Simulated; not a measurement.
# C on Pd(100): change of the work function

Wanted: Δφ(θ) for C/Pd(100), starting from the hollow site.

Main program and level: unnamed code; plane-wave DFT, PBE-D3(BJ), built-in PAW.

Report form: the programs' logs are mostly left out.

In doubt: Bader basins on short bonds can need a finer grid (steps 3, 4, 5), which would bear on Bader charges.

## (1) Starting point

The cell holds 4 atoms: 4 Pd. Its edges and angles: a = 2.751 Å, b = 2.751 Å, c = 23.835 Å, α = 90.0°, β = 90.0°, γ = 90.0°. Vacuum lies along c.

## (2) The clean slab

The bare slab comes first, as the zero from which every change is counted. The two lowest layers are held at bulk places and the upper ones relax. The dipole correction removes the false field that a one-sided slab makes across the periodic vacuum, so each face gets a flat vacuum level of its own.

input.yaml

```yaml
crystal:
  lattice:
    - [2.7506453788, 0.0, 0.0]
    - [0.0, 2.7506453788, 0.0]
    - [0.0, 0.0, 23.835]
  atoms:
    - { symbol: Pd, position: [0.5, 0.5, 0.3775959723] }
    - { symbol: Pd, position: [0.0, 0.0, 0.4591986574] }
    - { symbol: Pd, position: [0.5, 0.5, 0.5408013426] }
    - { symbol: Pd, position: [0.0, 0.0, 0.6224040277] }
kpoints:
  mp_grid: { grid: [11, 11, 1] }
hamiltonian:
  xc: pbe
  dispersion: d3bj
scf:
  occupations: { method: fermi_dirac, width: 0.1 }
  convergence: { dr2_threshold: 1.0e-08 }
efield:
  axis: 3
  dipole_correction: true
  ramp_position: 0.97
  ramp_width: 0.06
relax:
  f_tol: 0.02
  max_steps: 60
  constraints: [{ sites: [0, 1] }]
output:
  write_potential: true
  write_density: true
  volumetric_format: npy
```

Launch:

```bash
dft run input.yaml --threads 4 --pin off --max-ram 12288MiB --backend cpu --events-out ev --progress --plain --runs-dir out
```

Elapsed: 9.6 s, on 4 threads of Arm Neoverse V1, shared host; peak memory 0.5 GiB.

The steps of the relaxation:

```tsv
step	energy less that of the first step (eV)	largest force component (eV/Å)
1	0.0000	0.0262
2	-0.0002	0.0103
```

Forces are held to the 8 operations that the run works with; a distortion that breaks them can't arise in this run.

The atoms that moved most (Å):

```tsv
atom	dx	dy	dz	length
Pd4	0.000	0.000	0.019	0.019
Pd3	0.000	0.000	0.012	0.012
```

The relaxed structure:

```xyz
4
Lattice="2.7506 0.0000 0.0000 0.0000 2.7506 0.0000 0.0000 0.0000 23.8350" Properties=species:S:1:pos:R:3
Pd    1.3753    1.3753    9.0000
Pd    0.0000    0.0000   10.9450
Pd    1.3753    1.3753   12.9019
Pd    0.0000    0.0000   14.8535
```

This step gave:

```yaml
energy_at_zero_smearing: -27891.8376 eV
work_function_upper_face: 5.095 eV
dipole_along_the_normal: -1.65e-6 e·Å
```

Running mean over 1.945 Å of the planar mean; the ramp of the sawtooth is left out. The electron's electrostatic potential energy less the Fermi level by z:

```tsv
z (Å)	electron's electrostatic potential energy less the Fermi level (eV)
3	5.09
4	5.09
5	5.09
6	5.06
7	4.53
8	-1.68
9	-8.07
10	-8.48
11	-8.60
12	-8.54
13	-8.58
14	-8.40
15	-7.78
16	-0.198
17	4.72
18	5.07
19	5.09
20	5.09
```

The relaxation took 2 steps and lowered the energy by 2.3e-4 eV; the largest force on the free atoms ends at 0.010 eV/Å.

The work function of the upper face is 5.09 eV.

## (3) The covered slab, k-mesh 4×4×1, coverage 0.111 ML

System of this step: Pd36C (C/Pd(100)). The cell holds 37 atoms: 36 Pd and 1 C. Its edges and angles: a = 8.252 Å, b = 8.252 Å, c = 24.770 Å, α = 90.0°, β = 90.0°, γ = 90.0°. Vacuum lies along c.

The clean slab as it ended is repeated in the plane and the adsorbate is set on one face; the cell's size fixes the coverage, and the k-mesh shrinks with it to keep the sampling density about even. Adsorbate and upper layers relax, since the dipole depends on the height.

input.yaml

```yaml
crystal:
  lattice:
    - [8.2519361364, 0.0, 0.0]
    - [0.0, 8.2519361364, 0.0]
    - [0.0, 0.0, 24.7697622421]
  atoms:
    - { symbol: Pd, position: [0.1666666667, 0.1666666667, 0.363346241] }
    - { symbol: Pd, position: [0.0, 0.0, 0.4418694008] }
    - { symbol: Pd, position: [0.1666666667, 0.1666666667, 0.5208726879] }
    - { symbol: Pd, position: [0.0, 0.0, 0.5996639537] }
    - { symbol: Pd, position: [0.1666666667, 0.5, 0.363346241] }
    - { symbol: Pd, position: [0.0, 0.3333333333, 0.4418694008] }
    - { symbol: Pd, position: [0.1666666667, 0.5, 0.5208726879] }
    - { symbol: Pd, position: [0.0, 0.3333333333, 0.5996639537] }
[... 25 atom lines left out ...]
    - { symbol: Pd, position: [0.6666666667, 0.6666666667, 0.4418694008] }
    - { symbol: Pd, position: [0.8333333333, 0.8333333333, 0.5208726879] }
    - { symbol: Pd, position: [0.6666666667, 0.6666666667, 0.5996639537] }
    - { symbol: C, position: [0.1666666667, 0.1666666667, 0.636653759] }
kpoints:
  mp_grid: { grid: [4, 4, 1] }
hamiltonian:
  xc: pbe
  dispersion: d3bj
scf:
  occupations: { method: fermi_dirac, width: 0.1 }
  convergence: { dr2_threshold: 1.0e-08 }
efield:
  axis: 3
  dipole_correction: true
  ramp_position: 0.97
  ramp_width: 0.06
relax:
  f_tol: 0.02
  max_steps: 60
  constraints:
    - { sites: [0, 1, 4, 5, 8, 9, 12, 13, 16, 17, 20, 21, 24, 25, 28, 29, 32, 33] }
output:
  bader: true
  write_potential: true
  write_density: true
  volumetric_format: npy
```

Elapsed: 26 min, on 4 threads; peak memory 9.4 GiB; 1.7 h of CPU time.

Relaxation path:

```tsv
step	energy less that of the first step (eV)	largest force component (eV/Å)
1	0.0000	2.5985
2	-0.5463	1.7035
3	-0.8063	0.6358
4	-0.9592	0.6340
5	-1.1062	0.4366
6	-1.1249	0.2693
7	-1.1276	0.1222
8	-1.1282	0.0017
```

Forces are held to the 8 operations that the run works with; a distortion that breaks them can't arise in this run.

The atoms that moved most (Å):

```tsv
atom	dx	dy	dz	length
C37	0.000	0.000	-0.841	0.841
Pd4	-0.031	-0.031	0.105	0.114
Pd16	0.031	-0.031	0.105	0.114
Pd8	-0.031	0.031	0.105	0.114
Pd20	0.031	0.031	0.105	0.114
Pd3	0.000	0.000	0.012	0.012
Pd7	0.000	0.009	-0.004	0.010
Pd11	0.000	-0.009	-0.004	0.010
```

Final coordinates:

```
Pd C
1.0
     8.25194    0.00000    0.00000
     0.00000    8.25194    0.00000
     0.00000    0.00000   24.76976
Pd C
36 1
Direct
  0.16667 0.16667 0.36335
  0.00000 0.00000 0.44187
  0.16667 0.16667 0.52137
  0.99619 0.99619 0.60391
  0.16667 0.50000 0.36335
  0.00000 0.33333 0.44187
  0.16667 0.50114 0.52073
  0.99619 0.33714 0.60391
  0.16667 0.83333 0.36335
  0.00000 0.66667 0.44187
  0.16667 0.83219 0.52073
  0.00006 0.66667 0.59999
  0.50000 0.16667 0.36335
  0.33333 0.00000 0.44187
  0.50114 0.16667 0.52073
  0.33714 0.99619 0.60391
  0.50000 0.50000 0.36335
  0.33333 0.33333 0.44187
  0.49927 0.49927 0.52107
  0.33714 0.33714 0.60391
  0.50000 0.83333 0.36335
  0.33333 0.66667 0.44187
  0.49927 0.83407 0.52107
  0.33328 0.66667 0.59999
  0.83333 0.16667 0.36335
  0.66667 0.00000 0.44187
  0.83219 0.16667 0.52073
  0.66667 0.00006 0.59999
  0.83333 0.50000 0.36335
  0.66667 0.33333 0.44187
  0.83407 0.49927 0.52107
  0.66667 0.33328 0.59999
  0.83333 0.83333 0.36335
  0.66667 0.66667 0.44187
  0.83407 0.83407 0.52107
  0.66667 0.66667 0.59975
  0.16667 0.16667 0.60271
```

This step gave:

```
energy at zero smearing        : -251277.8482 eV
work function, upper face      : 5.140 eV
work function, lower face      : 5.092 eV
dipole along the normal        : -0.01796 e·Å
step between the vacuum levels : 0.04774 eV
```

Running mean over 1.945 Å of the planar mean; the ramp of the sawtooth is left out. The electron's electrostatic potential energy less the Fermi level by z:

z (Å), electron's electrostatic potential energy less the Fermi level (eV) and a bar from the least value:
```
      3.5       5.09 ##############################
      4.0       5.09 ##############################
      4.5       5.09 ##############################
      5.0       5.09 ##############################
      5.5       5.08 ##############################
      6.0       5.05 ##############################
      6.5       4.94 ##############################
      7.0       4.53 #############################
      7.5       2.70 #########################
      8.0      -1.67 ###############
      8.5      -6.19 ######
      9.0      -8.07 ##
      9.5      -8.40 #
     10.0      -8.46 #
     10.5      -8.52 #
     11.0      -8.58 
     11.5      -8.54 #
     12.0      -8.51 #
     12.5      -8.55 
     13.0      -8.51 #
     13.5      -8.25 #
     14.0      -8.36 #
     14.5      -8.78 
     15.0      -8.60 
     15.5      -6.09 ######
     16.0      -0.98 #################
     16.5       3.24 ##########################
     17.0       4.69 #############################
     17.5       5.02 ##############################
     18.0       5.11 ##############################
     18.5       5.13 ##############################
     19.0       5.14 ##############################
     19.5       5.14 ##############################
     20.0       5.14 ##############################
     20.5       5.14 ##############################
     21.0       5.14 ##############################
     21.5       5.14 ##############################
```

The relaxation took 8 steps and lowered the energy by 1.1 eV; the largest force on the free atoms ends at 0.0017 eV/Å.

The covered face has 5.14 eV, +0.04 eV against the clean one; the bare back face has moved by -0.00 eV, a measure of how thin the slab is. The added atoms end 0.0 Å under the highest substrate atom on average, so this is no overlayer any more.

## (4) Adsorbate added, k-mesh 6×6×1, coverage 0.25 ML

System of this step: Pd16C (C/Pd(100)). The cell holds 17 atoms: 16 Pd and 1 C. Cell: a = 5.501 Å, b = 5.501 Å, c = 24.770 Å, α = 90.0°, β = 90.0°, γ = 90.0°. Vacuum lies along c.

Another coverage, to see how the dipoles act on each other as their distance changes.

input.yaml

```yaml
crystal:
  lattice:
    - [5.5012907576, 0.0, 0.0]
    - [0.0, 5.5012907576, 0.0]
    - [0.0, 0.0, 24.7697622421]
  atoms:
    - { symbol: Pd, position: [0.25, 0.25, 0.363346241] }
    - { symbol: Pd, position: [0.0, 0.0, 0.4418694008] }
    - { symbol: Pd, position: [0.25, 0.25, 0.5208726879] }
    - { symbol: Pd, position: [0.0, 0.0, 0.5996639537] }
    - { symbol: Pd, position: [0.25, 0.75, 0.363346241] }
    - { symbol: Pd, position: [0.0, 0.5, 0.4418694008] }
    - { symbol: Pd, position: [0.25, 0.75, 0.5208726879] }
    - { symbol: Pd, position: [0.0, 0.5, 0.5996639537] }
    - { symbol: Pd, position: [0.75, 0.25, 0.363346241] }
    - { symbol: Pd, position: [0.5, 0.0, 0.4418694008] }
    - { symbol: Pd, position: [0.75, 0.25, 0.5208726879] }
    - { symbol: Pd, position: [0.5, 0.0, 0.5996639537] }
    - { symbol: Pd, position: [0.75, 0.75, 0.363346241] }
    - { symbol: Pd, position: [0.5, 0.5, 0.4418694008] }
    - { symbol: Pd, position: [0.75, 0.75, 0.5208726879] }
    - { symbol: Pd, position: [0.5, 0.5, 0.5996639537] }
    - { symbol: C, position: [0.25, 0.25, 0.636653759] }
kpoints:
  mp_grid: { grid: [6, 6, 1] }
hamiltonian:
  xc: pbe
  dispersion: d3bj
scf:
  occupations: { method: fermi_dirac, width: 0.1 }
  convergence: { dr2_threshold: 1.0e-08 }
efield:
  axis: 3
  dipole_correction: true
  ramp_position: 0.97
  ramp_width: 0.06
relax:
  f_tol: 0.02
  max_steps: 60
  constraints: [{ sites: [0, 1, 4, 5, 8, 9, 12, 13] }]
output:
  bader: true
  dos: { projected: true, e_range: [-8, 4] }
  write_potential: true
  write_density: true
  volumetric_format: npy
  elf: true
```

The job ended after 5.9 min (4 threads; peak memory 3.3 GiB; 23 min of CPU time).

Step by step:

```tsv
step	energy less that of the first step (eV)	largest force component (eV/Å)
1	0.0000	2.5786
2	-0.5409	1.6875
3	-0.7932	0.6238
4	-0.9267	0.5630
5	-1.0550	0.4388
6	-1.0799	0.2136
7	-1.0819	0.0076
```

Forces are held to the 8 operations that the run works with; a distortion that breaks them can't arise in this run.

The atoms that moved most (Å):

```tsv
atom	dx	dy	dz	length
C17	0.000	0.000	-0.832	0.832
Pd16	0.023	0.023	0.113	0.117
Pd12	0.023	-0.023	0.113	0.117
Pd8	-0.023	0.023	0.113	0.117
Pd4	-0.023	-0.023	0.113	0.117
Pd15	0.000	0.000	0.046	0.046
Pd3	0.000	0.000	0.013	0.013
Pd11	0.000	0.000	-0.006	0.006
```

Final coordinates:

```
Pd C
1.0
     5.50129    0.00000    0.00000
     0.00000    5.50129    0.00000
     0.00000    0.00000   24.76976
Pd C
16 1
Cartesian
  1.3753 1.3753 9.0000
  0.0000 0.0000 10.9450
  1.3753 1.3753 12.9149
  -0.0229 -0.0229 14.9663
  1.3753 4.1260 9.0000
  0.0000 2.7506 10.9450
  1.3753 4.1260 12.8961
  -0.0229 2.7736 14.9663
  4.1260 1.3753 9.0000
  2.7506 0.0000 10.9450
  4.1260 1.3753 12.8961
  2.7736 -0.0229 14.9663
  4.1260 4.1260 9.0000
  2.7506 2.7506 10.9450
  4.1260 4.1260 12.9482
  2.7736 2.7736 14.9663
  1.3753 1.3753 14.9381
```

This step gave:

```yaml
energy_at_zero_smearing: -111818.6115 eV
work_function_upper_face: 5.193 eV
work_function_lower_face: 5.093 eV
dipole_along_the_normal: -0.01686 e·Å
step_between_the_vacuum_levels: 0.1008 eV
```

The density of states has structure finer than the step of the table below, so its rows give means over 0.25 eV, whole bins alone (the curve runs from -8 to 1.98 eV). Peaks (eV: height): -3.700: 58.3, -3.640: 73.6, -3.040: 58.1, -2.560: 67.2, -2.470: 55.2, -2.410: 56.9, -1.560: 47.5.

The density of states by energy, zero at the Fermi level; means over each step:

```tsv
energy (eV)	density of states (states/eV a cell)
-6.75	0
-6.50	5.07
-6.25	5.92
-6.00	8.10
-5.75	3.50
-5.50	5.70
-5.25	2.75
-5.00	4.30
-4.75	17.4
-4.50	28.3
-4.25	32.5
-4.00	22.1
-3.75	36.2
-3.50	29.4
-3.25	23.8
-3.00	30.7
-2.75	27.9
-2.50	44.3
-2.25	40.0
-2.00	27.4
-1.75	32.0
-1.50	36.4
-1.25	32.3
-1.00	36.8
-0.75	38.1
-0.50	36.8
-0.25	33.2
0.00	25.0
0.25	9.98
0.50	5.73
0.75	5.66
1.00	8.48
1.25	3.92
1.50	5.01
1.75	6.21
```

Projected DOS per atom over height of the atomic layer and energy from the Fermi level. Layers: Pd4 Pd4 Pd4 Pd4C from below.

Ten even steps from '0' (0.00 states/eV) to '9' (2.91 states/eV), each cell a mean:
```
0001
0001
0001
1000
6752
9864
9576
8556
8446
9878
5664
4554
5665
3863
1772
0010
0001
0002
0002
0000
0000
0000
```
Columns: height of the atomic layer (Å) from 9 to 15.0; rows upwards: energy from the Fermi level (eV) from -7.96 to 1.95.

Valence density in the ca plane at fractional y = 0.250, with atoms of Pd and C within 0.2 Å of it. It is the smooth field of the valence electrons, not physical close to the nuclei.

Ten steps, logarithmic in the rise over the least value, from '0' (0 e/Å³) to '9' (13 e/Å³), each cell a mean:
```
00000012332222222223322122210000000000000000
00000124665322222356642111110000000000000000
00000147998421112589973211100000000000000000
00000148998521112599984211100000000000000000
00000147998421112589973211100000000000000000
00000124665322222356642111110000000000000000
00000012332222222223321122210000000000000000
00000012222222222222221222211000000000000000
00000013443222222234432233321000000000000000
00000136887321112478863345431000000000000000
00000148998521112589984455531000000000000000
00000148998521112589984455531000000000000000
00000136886321112368863345431000000000000000
00000013443222222234432233321000000000000000
00000012222222222222221222211000000000000000
```
Columns run along c (16.0 Å, from fractional 0.24 to 0.89 of the cell), rows up along a (5.5 Å). Atoms in or near the plane, at fractional coordinates: Pd at (0.36, 0.25), Pd at (0.52, 0.25), Pd at (0.36, 0.75), Pd at (0.52, 0.75), C at (0.60, 0.25).

ELF in the ca plane at fractional y = 0.250, with atoms of Pd and C within 0.2 Å of it. It is the smooth field of the valence electrons, not physical close to the nuclei.

Ten even steps from '0' (0.00) to '9' (0.73), each cell a mean:
```
00001122332222222223322222222100000000000000
00001124664322222356642222221100000000000000
00001246666422222466663222211100000000000000
00001257447522222564574222211000000000000000
00001246666422222466663222211100000000000000
00001124654322222346542222221100000000000000
00001122332222222223322222222100000000000000
00001122222222222222222223322100000000000000
00001123443222222234432467653100000000000000
00001236666322222366653689985200000000000000
00001257547522221465564863797310000000000000
00001247557522221465564863797310000000000000
00001236666322222366653689985200000000000000
00001123443222222234432357653100000000000000
00001122222222222222222223322100000000000000
```
Columns run along c (16.0 Å, from fractional 0.24 to 0.89 of the cell), rows up along a (5.5 Å). Atoms in or near the plane, at fractional coordinates: Pd at (0.36, 0.25), Pd at (0.52, 0.25), Pd at (0.36, 0.75), Pd at (0.52, 0.75), C at (0.60, 0.25).

Electrostatic potential energy in the ca plane at fractional y = 0.250, with atoms of Pd and C within 0.2 Å of it. With pseudopotentials it is smooth inside the atoms' cores, unlike the true potential.

Ten even steps from '0' (-55 eV) to '9' (8 eV), each cell a mean:
```
99999999888999999988899999999999999999999999
99999986446899999864479999999999999999999999
99999973002799999620038999999999999999999999
99999972001699999510027999999999999999999999
99999973002799999620038999999999999999999999
99999987446899999864479999999999999999999999
99999999889999999988899999999999999999999999
99999999999999999999999999999999999999999999
99999998768999999976689988899999999999999999
99999985224899999742258854689999999999999999
99999972001699999610027610279999999999999999
99999972001699999610027610279999999999999999
99999985224899999742258864689999999999999999
99999998768999999986789988899999999999999999
99999999999999999999999999999999999999999999
```
Columns run along c (16.0 Å, from fractional 0.24 to 0.89 of the cell; values clipped at the 3rd and 97th percentile), rows up along a (5.5 Å). Atoms in or near the plane, at fractional coordinates: Pd at (0.36, 0.25), Pd at (0.52, 0.25), Pd at (0.36, 0.75), Pd at (0.52, 0.75), C at (0.60, 0.25).

The relaxation took 7 steps and lowered the energy by 1.1 eV; the largest force on the free atoms ends at 0.0076 eV/Å.

By hand: a sheet of dipoles makes a step −p/(ε₀A) in the electron's potential. With e/ε₀ = 180.95 V·Å, p = -0.01686 e·Å and A = 30.26 Å², that is −180.95 × (-0.01686) / 30.26 = +0.101 eV, and the two vacuum levels of the run differ by +0.101 eV.

The covered face has 5.19 eV, +0.10 eV against the clean one; the bare back face has moved by -0.00 eV, a measure of how thin the slab is. The added atoms end 0.0 Å under the highest substrate atom on average, so this is no overlayer any more.

## (5) Adsorbate added, k-mesh 6×6×1, coverage 0.5 ML

System of this step: Pd8C (C/Pd(100)). The cell holds 18 atoms: 16 Pd and 2 C. Its edges and angles: a = 5.501 Å, b = 5.501 Å, c = 24.770 Å, α = 90.0°, β = 90.0°, γ = 90.0°. Vacuum lies along c.

Changes to input.yaml since step 4:

```diff
@@ -23,2 +23,3 @@
     - { symbol: C, position: [0.25, 0.25, 0.636653759] }
+    - { symbol: C, position: [0.75, 0.75, 0.636653759] }
 kpoints:
@@ -46,2 +47 @@
   volumetric_format: npy
-  elf: true
```

Run time: 10 min. Hardware: 4 threads; peak memory 3.3 GiB.

Step by step:

```tsv
step	energy less that of the first step (eV)	largest force component (eV/Å)
1	0.0000	2.0581
2	-0.6867	1.3736
3	-1.0966	0.5790
4	-1.2224	0.2267
5	-1.2501	0.0544
6	-1.2554	0.0313
7	-1.2597	0.0505
8	-1.3068	0.2226
9	-1.4745	0.3617
10	-1.4175	1.3663
11	-1.5207	0.5250
12	-1.5450	0.0581
13	-1.5452	0.0059
```

Relaxation step 10 was tried and not accepted.

Forces are held to the 16 operations that the run works with; a distortion that breaks them can't arise in this run.

The atoms that moved most (Å):

```tsv
atom	dx	dy	dz	length
C18	0.000	0.000	-0.946	0.946
C17	0.000	0.000	-0.946	0.946
Pd4	0.000	0.000	0.342	0.342
Pd8	0.000	0.000	0.342	0.342
Pd16	0.000	0.000	0.342	0.342
Pd12	0.000	0.000	0.342	0.342
Pd7	0.000	0.000	0.065	0.065
Pd11	0.000	0.000	0.065	0.065
```

Final coordinates:

```xyz
18
Lattice="5.5013 0.0000 0.0000 0.0000 5.5013 0.0000 0.0000 0.0000 24.7698" Properties=species:S:1:pos:R:3
Pd    1.3753    1.3753    9.0000
Pd    0.0000    0.0000   10.9450
Pd    1.3753    1.3753   12.8939
Pd    0.0000    0.0000   15.1959
Pd    1.3753    4.1260    9.0000
Pd    0.0000    2.7506   10.9450
Pd    1.3753    4.1260   12.9669
Pd    0.0000    2.7506   15.1959
Pd    4.1260    1.3753    9.0000
Pd    2.7506    0.0000   10.9450
Pd    4.1260    1.3753   12.9669
Pd    2.7506    0.0000   15.1959
Pd    4.1260    4.1260    9.0000
Pd    2.7506    2.7506   10.9450
Pd    4.1260    4.1260   12.8939
Pd    2.7506    2.7506   15.1959
C     1.3753    1.3753   14.8241
C     4.1260    4.1260   14.8241
```

The relaxation took 13 steps and lowered the energy by 1.5 eV; the largest force on the free atoms ends at 0.0059 eV/Å.

The covered face has 5.03 eV, -0.07 eV against the clean one; the bare back face has moved by -0.02 eV, a measure of how thin the slab is. The added atoms end 0.4 Å under the highest substrate atom on average, so this is no overlayer any more.

(Continued in part 2 of 2.)

[Logs are printed without paths, hosts, clocks, repeated set-up lines and the standing remarks that a program may print on its own settings, such as how far it seeks lower states.]

[Hosts, paths, dates, database ids (printed as entryN), source tags and the programs' standing remarks are cut or masked in the printed files.]

[Maps of the electrostatic potential energy from the program leave out the sawtooth potential of an applied field or a dipole correction, so their vacuum need not be flat; planar profiles and work functions include it.]
